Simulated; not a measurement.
# linear Rh chain: how converged is the conductance?

How cheap may the settings be?

Calculated with an electronic-structure code; DFT PBE, plane waves, PAW; relaxation of a chain's period, in the first sound run; inputs show where later runs differ.

## (1) The starting structure

The cell holds 1 atom: 1 Rh. Cell: a = 7.500 Å, b = 7.500 Å, c = 2.641 Å, α = 90.0°, β = 90.0°, γ = 90.0°. Vacuum lies along a and b. The structure's axis is c.

## (2) Relaxing the period

Band widths follow the bond lengths, so the chain is relaxed first. The atoms and the third cell vector are free; the box across stays fixed as vacuum. Moments are seeded so that a magnetic state can form if it lies lower. A Fermi-Dirac smearing is set since the result may be a metal. The pressure printed is a third of the stress's trace over the whole box, vacuum included; only the stress along the axis is relaxed.

input.yaml

```yaml
crystal:
  lattice:
    - [7.5, 0.0, 0.0]
    - [0.0, 7.5, 0.0]
    - [0.0, 0.0, 2.6412]
  atoms:
    - { symbol: Rh, position: [0.5, 0.5, 0.0], spin: 1.0 }
magnetization:
  spin_polarized: true
kpoints:
  mp_grid: { grid: [1, 1, 31] }
scf:
  occupations: { method: fermi_dirac, width: 0.05 }
hamiltonian:
  xc: pbe
relax:
  cell: { fix: [a, b, alpha, beta, gamma] }
  max_steps: 60
```

Started as:

```bash
dft run input.yaml --threads 4 --pin off --max-ram 8192MiB --backend cpu --events-out ev --progress --plain --runs-dir out
```

Numbers of over 12 decimals in the logs are rounded to 6 here.

The log of the run:

```text
Engine: dft, aarch64-unknown-linux-gnu
Pseudopotentials: kind: paw
Pseudopotential: Rh, paw, valence charge 17, recommended cutoff 420 eV (normal), Rh.paw
Functional definition: PBE
  parameter kappa = 0.804
  parameter beta = 0.066725
  exchange = pbe_x(kappa = kappa, mu = beta*pi^2/3)
  correlation = pbe_c(beta = beta)
Crystal: 1 atoms, lattice volume = 148.567 Å³
Basis set: ecut = 420 eV, 2929 PW (Γ), exchange–correlation on 108×108×36 points (8 copies of the dense FFT grid, shifted against one another)
Bands: 13, of which v1, the nominal top of the filled ones, is band 9 counted from 1 (8 counted from 0)
Symmetry: 16 space group operations
Space group: P4/mmm (ITA 123), of the structure as read, at distance tolerance 5.3e-5 Å
Magnetic group: BNS 123.339 (UNI 999), of the structure as read, at distance tolerance 5.3e-5 Å
k-points: 16 of 31
Non-local potential: Rh, projectors of the file, l = 0: 3, l = 1: 2, l = 2: 2, l = 3: 1
PAW form: soft (Blöchl's): semilocal exchange-correlation on the pseudo side does not see the compensation charge
PAW one-centre angular grid: Rh, 590 points (default); XC on 64 Gauss nodes
Initial density: superposition of atomic densities (neutral atoms: chi_scale 0, normalization atom)
Starting moments: Σ|m| = 1 μB on 1 of 1 site
Initial wavefunctions: pseudopotential atomic-orbital guess
Functional: x = pbe(κ = 0.804, μ = 0.219515), c = pbe(β = 0.066725)
iter 1 solved again at ethr=7.98e-4 eV; its pass at ethr=3.10e-3 eV (dr2=1.36e-1 eV) is discarded
SCF iter   1: F=—  HF=-6399.010811 eV  |F-HF|=—  |Δ(HF+E_count)|=         —  Δρ=9.69e-3 (↑9.69e-3 ↓8.00e-3)  dr2=1.39e-1  dr2_m=2.20e-2  M=1.138 μB ∫|m|=1.138 μB  β_m=0.30  ethr=7.98e-4  ⟨swp⟩=1.0  Hψ=2787  notcnv=0
Mixer restart at iter 1: flushing history
preconditioner: auto → LDOS  [metal: Δε(μ)=0.020 eV  Ē_g=5.316 eV  σ=0.050 eV  W_gap=0.10  n_scr=20 (ndim 8)  ℏωp=9.1 eV  f_vac=0.687  D(μ)=5.94/eV (n_scr^D=54)]
spin=Collinear: LDOS preconditioning applied to the charge; magnetization (m = ρ↑ − ρ↓) channel mixes plain (no charge-response kernel on spin).
SCF iter   2: F=—  HF=-6399.129232 eV  |F-HF|=—  |Δ(HF+E_count)|=         —  Δρ=1.59e-2 (↑1.36e-2 ↓1.59e-2)  dr2=4.35e-2  dr2_m=2.88e-1  M=1.825 μB ∫|m|=1.825 μB  β_m=0.30  ethr=7.98e-4  ⟨swp⟩=2.0  Hψ=470  notcnv=0
Mixer restart at iter 2: flushing history
SCF iter   3: F=—  HF=-6399.110667 eV  |F-HF|=—  |Δ(HF+E_count)|=   1.86e-2  Δρ=1.18e-2 (↑1.05e-2 ↓1.18e-2)  dr2=1.95e-2  dr2_m=1.65e-1  M=1.874 μB ∫|m|=1.874 μB  β_m=0.65  ethr=2.56e-4  ⟨swp⟩=2.0  Hψ=493  notcnv=0
SCF iter   4: F=—  HF=-6399.104614 eV  |F-HF|=—  |Δ(HF+E_count)|=   6.05e-3  Δρ=9.88e-4 (↑9.88e-4 ↓7.52e-4)  dr2=5.03e-4  dr2_m=9.02e-4  M=1.965 μB ∫|m|=1.966 μB  β_m=0.65  ethr=1.14e-4  ⟨swp⟩=2.1  Hψ=756  notcnv=0
SCF iter   5: F=—  HF=-6399.104836 eV  |F-HF|=—  |Δ(HF+E_count)|=   2.22e-4  Δρ=4.01e-4 (↑2.48e-4 ↓4.01e-4)  dr2=2.51e-4  dr2_m=1.07e-4  M=1.965 μB ∫|m|=1.965 μB  β_m=0.83  ethr=2.96e-6  ⟨swp⟩=2.7  Hψ=844  notcnv=0
SCF iter   6: F=—  HF=-6399.105079 eV  |F-HF|=—  |Δ(HF+E_count)|=   2.43e-4  Δρ=1.96e-4 (↑1.06e-4 ↓1.96e-4)  dr2=2.92e-5  dr2_m=2.23e-5  M=1.967 μB ∫|m|=1.968 μB  β_m=0.88  ethr=1.48e-6  ⟨swp⟩=2.0  Hψ=676  notcnv=0
SCF iter   7: F=—  HF=-6399.105087 eV  |F-HF|=—  |Δ(HF+E_count)|=   8.06e-6  Δρ=1.22e-4 (↑1.69e-5 ↓1.22e-4)  dr2=4.49e-6  dr2_m=5.80e-6  M=1.968 μB ∫|m|=1.969 μB  β_m=0.94  ethr=1.72e-7  ⟨swp⟩=2.0  Hψ=771  notcnv=0
SCF iter   8: F=—  HF=-6399.105104 eV  |F-HF|=—  |Δ(HF+E_count)|=   1.67e-5  Δρ=1.40e-4 (↑1.44e-5 ↓1.40e-4)  dr2=6.17e-6  dr2_m=7.22e-6  M=1.968 μB ∫|m|=1.968 μB  β_m=0.94  ethr=2.64e-8  ⟨swp⟩=2.1  Hψ=796  notcnv=0
SCF iter   9: F=—  HF=-6399.105115 eV  |F-HF|=—  |Δ(HF+E_count)|=   1.15e-5  Δρ=1.44e-4 (↑1.12e-5 ↓1.44e-4)  dr2=4.80e-6  dr2_m=7.88e-6  M=1.968 μB ∫|m|=1.968 μB  β_m=0.97  ethr=2.64e-8  ⟨swp⟩=2.0  Hψ=672  notcnv=0
SCF iter  10: F=-6399.105140 eV  HF=-6399.105136 eV  |F-HF|=4.32e-6  |Δ(HF+E_count)|=   2.05e-5  Δρ=1.56e-4 (↑9.30e-6 ↓1.56e-4)  dr2=5.08e-6  dr2_m=9.22e-6  M=1.968 μB ∫|m|=1.969 μB  β_m=0.99  ethr=2.64e-8  ⟨swp⟩=2.2  Hψ=699  notcnv=0
SCF iter  11: F=-6399.105189 eV  HF=-6399.105183 eV  |F-HF|=6.17e-6  |Δ(HF+E_count)|=   4.71e-5  Δρ=1.82e-4 (↑1.17e-5 ↓1.82e-4)  dr2=6.99e-6  dr2_m=1.26e-5  M=1.968 μB ∫|m|=1.969 μB  β_m=0.97  ethr=2.64e-8  ⟨swp⟩=2.4  Hψ=774  notcnv=0
SCF iter  12: F=-6399.105309 eV  HF=-6399.105300 eV  |F-HF|=9.59e-6  |Δ(HF+E_count)|=   1.17e-4  Δρ=2.32e-4 (↑1.46e-5 ↓2.32e-4)  dr2=1.17e-5  dr2_m=2.05e-5  M=1.968 μB ∫|m|=1.969 μB  β_m=0.96  ethr=2.64e-8  ⟨swp⟩=3.2  Hψ=903  notcnv=0
SCF iter  13: F=-6399.105633 eV  HF=-6399.105614 eV  |F-HF|=1.87e-5  |Δ(HF+E_count)|=   3.14e-4  Δρ=3.26e-4 (↑1.97e-5 ↓3.26e-4)  dr2=2.43e-5  dr2_m=4.04e-5  M=1.968 μB ∫|m|=1.969 μB  β_m=0.43  ethr=2.64e-8  ⟨swp⟩=3.0  Hψ=986  notcnv=0
SCF iter  14: F=-6399.105237 eV  HF=-6399.105231 eV  |F-HF|=5.70e-6  |Δ(HF+E_count)|=   3.83e-4  Δρ=2.16e-4 (↑2.90e-5 ↓2.16e-4)  dr2=1.50e-5  dr2_m=1.72e-5  M=1.968 μB ∫|m|=1.969 μB  β_m=1.00  ethr=2.64e-8  ⟨swp⟩=3.0  Hψ=1076  notcnv=0  recentre
SCF iter  15: F=-6399.106289 eV  HF=-6399.106266 eV  |F-HF|=2.39e-5  |Δ(HF+E_count)|=   1.03e-3  Δρ=3.56e-4 (↑2.92e-5 ↓3.56e-4)  dr2=3.14e-5  dr2_m=4.98e-5  M=1.969 μB ∫|m|=1.970 μB  β_m=1.00  ethr=2.64e-8  ⟨swp⟩=3.8  Hψ=1245  notcnv=0
SCF iter  16: F=-6399.105237 eV  HF=-6399.105231 eV  |F-HF|=6.26e-6  |Δ(HF+E_count)|=   1.03e-3  Δρ=2.37e-4 (↑4.43e-6 ↓2.37e-4)  dr2=1.47e-5  dr2_m=1.93e-5  M=1.969 μB ∫|m|=1.969 μB  β_m=1.00  ethr=2.64e-8  ⟨swp⟩=3.8  Hψ=1232  notcnv=0  recentre
SCF iter  17: F=-6399.106275 eV  HF=-6399.106059 eV  |F-HF|=2.17e-4  |Δ(HF+E_count)|=   8.28e-4  Δρ=1.21e-3 (↑3.42e-5 ↓1.21e-3)  dr2=4.18e-4  dr2_m=4.79e-4  M=1.973 μB ∫|m|=1.975 μB  β_m=0.61  ethr=2.64e-8  ⟨swp⟩=4.5  Hψ=1446  notcnv=0
SCF iter  18: F=-6399.106703 eV  HF=-6399.106702 eV  |F-HF|=1.50e-6  |Δ(HF+E_count)|=   6.43e-4  Δρ=9.59e-5 (↑1.81e-5 ↓9.59e-5)  dr2=2.89e-6  dr2_m=2.58e-6  M=1.971 μB ∫|m|=1.972 μB  β_m=0.80  ethr=2.64e-8  ⟨swp⟩=3.0  Hψ=1078  notcnv=0
SCF iter  19: F=-6399.106548 eV  HF=-6399.106532 eV  |F-HF|=1.58e-5  |Δ(HF+E_count)|=   1.69e-4  Δρ=3.20e-4 (↑7.90e-6 ↓3.20e-4)  dr2=2.45e-5  dr2_m=3.51e-5  M=1.970 μB ∫|m|=1.971 μB  β_m=0.80  ethr=1.70e-8  ⟨swp⟩=3.0  Hψ=933  notcnv=0  recentre
SCF iter  20: F=-6399.106700 eV  HF=-6399.106698 eV  |F-HF|=1.43e-6  |Δ(HF+E_count)|=   1.66e-4  Δρ=9.44e-5 (↑2.70e-6 ↓9.44e-5)  dr2=2.18e-6  dr2_m=3.06e-6  M=1.971 μB ∫|m|=1.972 μB  β_m=0.90  ethr=1.70e-8  ⟨swp⟩=3.0  Hψ=933  notcnv=0
[...]
SCF iter  11: F=-6399.552890 eV  HF=-6399.552890 eV  |F-HF|=3.64e-12  |Δ(HF+E_count)|=  6.30e-10  Δρ=3.58e-7 (↑1.61e-8 ↓3.58e-7)  dr2=3.92e-11  dr2_m=3.81e-11  M=0.372 μB ∫|m|=0.372 μB  ethr=2.14e-12  ⟨swp⟩=1.0  Hψ=1251  notcnv=0
SCF 3 converged in 11 iterations: F = -6399.552890 eV  dr2 = 3.92e-11
relax step   3: F+E_penalty+E_count = -6399.55289047 eV  Δ(F+E_penalty+E_count) = -2.424e-1 eV  max|allowed force component| = 0.000e0 eV/Å  Δτ_max = 0.0000 Å  P = -1.568 GPa  Ω = 134.082 Å³  energy of the carried Pulay correction = +9.222e-4 eV  fix = [a, b, alpha, beta, gamma]  reactions: a -0.151, b -0.151 GPa  (11 SCF iters, dr2 threshold 1.00e-7 eV, accepted)
[...]
relax step   4: F+E_penalty+E_count = -6399.67403206 eV  Δ(F+E_penalty+E_count) = -1.211e-1 eV  max|allowed force component| = 0.000e0 eV/Å  Δτ_max = 0.0000 Å  P = -0.258 GPa  Ω = 126.840 Å³  energy of the carried Pulay correction = +1.409e-3 eV  fix = [a, b, alpha, beta, gamma]  reactions: a -0.155, b -0.155 GPa  (10 SCF iters, dr2 threshold 1.00e-7 eV, accepted)
[...]
relax step   5: F+E_penalty+E_count = -6399.67481758 eV  Δ(F+E_penalty+E_count) = -7.855e-4 eV  max|allowed force component| = 0.000e0 eV/Å  Δτ_max = 0.0000 Å  P = -0.037 GPa  Ω = 125.985 Å³  energy of the carried Pulay correction = +1.468e-3 eV  fix = [a, b, alpha, beta, gamma]  reactions: a -0.156, b -0.156 GPa  (9 SCF iters, dr2 threshold 1.00e-7 eV, accepted)
[...]
relax step   6: F+E_penalty+E_count = -6399.67495658 eV  Δ(F+E_penalty+E_count) = -1.390e-4 eV  max|allowed force component| = 0.000e0 eV/Å  Δτ_max = 0.0000 Å  P = -0.103 GPa  Ω = 126.232 Å³  energy of the carried Pulay correction = +1.451e-3 eV  fix = [a, b, alpha, beta, gamma]  reactions: a -0.156, b -0.156 GPa  (7 SCF iters, dr2 threshold 1.00e-7 eV, accepted)
Basis set: ecut = 420 eV, 2463 PW (Γ), exchange–correlation on 108×108×30 points (8 copies of the dense FFT grid, shifted against one another)
Initial wavefunctions: pseudopotential atomic-orbital guess (no wavefunctions were taken with the density)
iter 1 solved again at ethr=5.51e-7 eV; its pass at ethr=3.10e-3 eV (dr2=9.36e-5 eV) is discarded
SCF iter   1: F=—  HF=-6399.671913 eV  |F-HF|=—  |Δ(HF+E_count)|=         —  Δρ=2.17e-4 (↑1.94e-4 ↓2.17e-4)  dr2=3.87e-5  dr2_m=8.04e-7  M=0.358 μB ∫|m|=0.359 μB  β_m=0.65  ethr=5.51e-7  ⟨swp⟩=2.9  Hψ=3371  notcnv=0
preconditioner: auto → LDOS  [metal: Δε(μ)=0.056 eV  Ē_g=6.752 eV  σ=0.050 eV  W_gap=0.27  n_scr=8 (ndim 8)  ℏωp=9.9 eV  f_vac=0.703  D(μ)=3.37/eV (n_scr^D=20)]
spin=Collinear: LDOS preconditioning applied to the charge; magnetization (m = ρ↑ − ρ↓) channel mixes plain (no charge-response kernel on spin).
SCF iter   2: F=—  HF=-6399.671919 eV  |F-HF|=—  |Δ(HF+E_count)|=   5.96e-6  Δρ=7.34e-5 (↑5.86e-5 ↓7.34e-5)  dr2=3.02e-6  dr2_m=2.17e-6  M=0.360 μB ∫|m|=0.360 μB  β_m=0.46  ethr=2.27e-7  ⟨swp⟩=2.6  Hψ=681  notcnv=0
SCF iter   3: F=—  HF=-6399.671921 eV  |F-HF|=—  |Δ(HF+E_count)|=   2.76e-6  Δρ=4.57e-5 (↑4.19e-5 ↓4.57e-5)  dr2=1.05e-6  dr2_m=1.12e-6  M=0.360 μB ∫|m|=0.360 μB  β_m=0.73  ethr=1.77e-8  ⟨swp⟩=1.7  Hψ=502  notcnv=0
SCF iter   4: F=—  HF=-6399.671924 eV  |F-HF|=—  |Δ(HF+E_count)|=   2.82e-6  Δρ=2.26e-5 (↑9.03e-6 ↓2.26e-5)  dr2=1.71e-7  dr2_m=2.31e-7  M=0.361 μB ∫|m|=0.361 μB  β_m=0.87  ethr=6.20e-9  ⟨swp⟩=2.1  Hψ=652  notcnv=0
SCF iter   5: F=—  HF=-6399.671924 eV  |F-HF|=—  |Δ(HF+E_count)|=   1.34e-7  Δρ=7.83e-6 (↑5.42e-6 ↓7.83e-6)  dr2=4.06e-8  dr2_m=3.00e-8  M=0.361 μB ∫|m|=0.361 μB  β_m=0.81  ethr=1.01e-9  ⟨swp⟩=2.0  Hψ=659  notcnv=0
SCF iter   6: F=—  HF=-6399.671924 eV  |F-HF|=—  |Δ(HF+E_count)|=   2.86e-8  Δρ=1.23e-6 (↑1.23e-6 ↓7.06e-7)  dr2=1.52e-9  dr2_m=5.69e-10  M=0.361 μB ∫|m|=0.362 μB  β_m=0.88  ethr=2.39e-10  ⟨swp⟩=2.2  Hψ=669  notcnv=0
SCF iter   7: F=—  HF=-6399.671924 eV  |F-HF|=—  |Δ(HF+E_count)|=   1.90e-9  Δρ=5.39e-7 (↑2.03e-7 ↓5.39e-7)  dr2=2.91e-10  dr2_m=5.88e-11  M=0.362 μB ∫|m|=0.362 μB  β_m=0.93  ethr=8.91e-12  ⟨swp⟩=2.0  Hψ=652  notcnv=0
SCF iter   8: F=—  HF=-6399.671925 eV  |F-HF|=—  |Δ(HF+E_count)|=   3.11e-7  Δρ=1.42e-7 (↑1.42e-7 ↓1.30e-7)  dr2=1.99e-11  dr2_m=3.48e-12  M=0.362 μB ∫|m|=0.362 μB  β_m=0.88  ethr=1.71e-12  ⟨swp⟩=2.7  Hψ=697  notcnv=0
SCF iter   9: F=—  HF=-6399.671925 eV  |F-HF|=—  |Δ(HF+E_count)|=  3.46e-11  Δρ=6.24e-8 (↑3.54e-8 ↓6.24e-8)  dr2=2.23e-12  dr2_m=1.31e-12  M=0.362 μB ∫|m|=0.362 μB  β_m=0.94  ethr=1.00e-12  ⟨swp⟩=1.0  Hψ=416  notcnv=0
SCF iter  10: F=-6399.671925 eV  HF=-6399.671925 eV  |F-HF|=2.73e-12  |Δ(HF+E_count)|=  6.37e-12  Δρ=1.61e-8 (↑1.61e-8 ↓1.35e-8)  dr2=3.83e-13  dr2_m=3.00e-14  M=0.362 μB ∫|m|=0.362 μB  ethr=1.00e-12  ⟨swp⟩=3.8  Hψ=1619  notcnv=0
SCF 7 converged in 10 iterations: F = -6399.671925 eV  dr2 = 3.83e-13
relax step   7: F+E_penalty+E_count = -6399.67192478 eV  Δ(F+E_penalty+E_count) = +3.032e-3 eV  max|allowed force component| = 0.000e0 eV/Å  Δτ_max = 0.0000 Å  P = -0.102 GPa  Ω = 126.232 Å³  fix = [a, b, alpha, beta, gamma]  reactions: a -0.154, b -0.154 GPa  stress off target by 2.77e-3 GPa on what of the cell is left free  SCF on the basis re-selected at this cell (its energy is not comparable with the rows above)  (10 SCF iters)
basis re-selected at this cell: Δ(F+E_penalty+E_count) = +3.032e-3 eV, ΔP = +0.001 GPa vs the last step (what re-selecting the basis moved, of the pressure what is left beyond the Pulay correction that the steps carried, after the strain that the cell walked since its last selection, with what the two solves' SCF thresholds leave and, on support functions, any second-order correction that the steps lacked; it is no measure of the basis error at this ecutwfc). The dense FFT grid was sized anew with the basis: this SCF ran on 54×54×15 points, the steps before it on 54×54×18, so part of this shift can come from that change (see relax.cell in the input reference). [rest of the remark cut]
SCF converged after 10 iterations
Magnetization: 0.3615 μB (8.6808 up, 8.3192 down)
Absolute magnetization: 0.3616 μB (∫|ρ↑−ρ↓|, with the PAW one-centre terms)
Spin contamination: 0.0008 ħ² per cell (⟨S²⟩ above its minimum at these occupations)
Per-site moments (μB) at R_I (Å): [(0.267525, 0.925701)]
Free energy (F): -6399.671925 eV
Harris-Foulkes:  -6399.671925 eV  (|F-HF|=2.73e-12)
Internal energy: -6399.645950 eV  (E = F + TS)
E sigma→0 (E₀):  -6399.658937 eV
Entropy (-TS):   -0.025975 eV (-25.975 meV/atom)
Fermi energy:    -2.323841 eV
--- Per-component energies (eV) ---
  E_band       = -485.833058
  E_kinetic    = 573.208937
  E_local      = -5364.914006  (includes V_loc(G=0)·N_el)
  E_nonlocal   = 360.735359
  E_hartree    = 2246.995479
  E_xc         = -218.334365
  E_vxc        = -273.492484  (∫ρ·V_xc dr)
  E_paw        = -3589.599321  (= ΣΔE_a)
  E_vpaw       = -275.362766  (= ΣTr[D̂ρ^β])
  E_aug_tail   = 0.000906  (compensation charges beyond the density's cutoff)
  E_ewald      = -407.738939
  E_smearing   = -0.025975  (= −TS)
  E_closure    = -0.000000  (closes the sum)
  Σ components = -6399.671925   (vs F -6399.671925, Δ=0.00e0)
--- Forces (eV/Å), atoms counted from 1 ---
  atom   1  Rh     0.00000000    -0.00000000    -0.00000000
  max |Σ_I F_I| component: 1.26e-28 eV/Å
--- Stress (GPa, compression-positive) ---
       -0.154314      -0.000000       0.000000
       -0.000000      -0.154314       0.000000
        0.000000       0.000000       0.002766
  P = ⅓ Tr σ = -0.1020 GPa (-1.020 kbar)
--- Relaxed structure (6 steps of the walk, 6 accepted, 1 SCFs on fresh bases) ---
  F+E_penalty+E_count = -6399.67192478 eV   max|allowed force component| = 0.000e0 eV/Å   (the final SCF, on the basis selected at the relaxed cell)
  cell:  # Å, volume = 126.2320 Å³
    - [7.5, 0.0, 0.0]
    - [0.0, 7.5, 0.0]
    - [0.0, 0.0, 2.244124]
  atoms:
    - { symbol: Rh, position: [0.5, 0.5, 0.0] }
```

Wall time 13 s (4 threads of Arm Neoverse V1, shared host); peak memory 0.38 GiB; 44 s of CPU time.

The steps of the relaxation:

| step | energy less that of the first step (eV) | largest force component (eV/Å) | pressure (GPa) | volume (Å³) |
| --- | --- | --- | --- | --- |
| 1 | 0.0000 | 0.0000 | -1.44 | 148.57 |
| 2 | -0.2038 | 0.0000 | -2.04 | 141.32 |
| 3 | -0.4462 | 0.0000 | -1.57 | 134.08 |
| 4 | -0.5673 | 0.0000 | -0.26 | 126.84 |
| 5 | -0.5681 | 0.0000 | -0.04 | 125.98 |
| 6 | -0.5683 | 0.0000 | -0.10 | 126.23 |
| 7* | -0.5652 | 0.0000 | -0.10 | 126.23 |

Relaxation steps marked * repeat the geometry before them on a plane-wave basis chosen anew for their cell, so energy and pressure can jump there.

| cell as run | before | after | change |
| --- | --- | --- | --- |
| c (Å) | 2.641 | 2.244 | -15.0 % |

The relaxed structure:

```xyz
1
Lattice="7.5000 0.0000 0.0000 0.0000 7.5000 0.0000 0.0000 0.0000 2.2441" Properties=species:S:1:pos:R:3
Rh    3.7500    3.7500    0.0000
```

Numbers from this step:

| Quantity | Value |
| --- | --- |
| energy at zero smearing | -6399.6589 eV |
| total moment | 0.3615 μB |
| absolute moment | 0.3616 μB |
| cell length along the wire | 2.244 Å |

Site moment by atom:

| atom | site moment (μB) |
| --- | --- |
| Rh1 | 0.268 |

The cell's length comes to 2.244 Å with an absolute moment of 0.36 μB a cell. That is -15 % against the start, more than a small adjustment.

The cell shrank by 15.0 % in its periodic edges.

(Part 1 of 4 ends here.)

[Logs are printed without paths, hosts, clocks, repeated set-up lines and the standing remarks that a program may print on its own settings, such as how far it seeks lower states.]

[Hosts, paths, dates, database ids (printed as entryN), source tags and the programs' standing remarks are cut or masked in the printed files.]
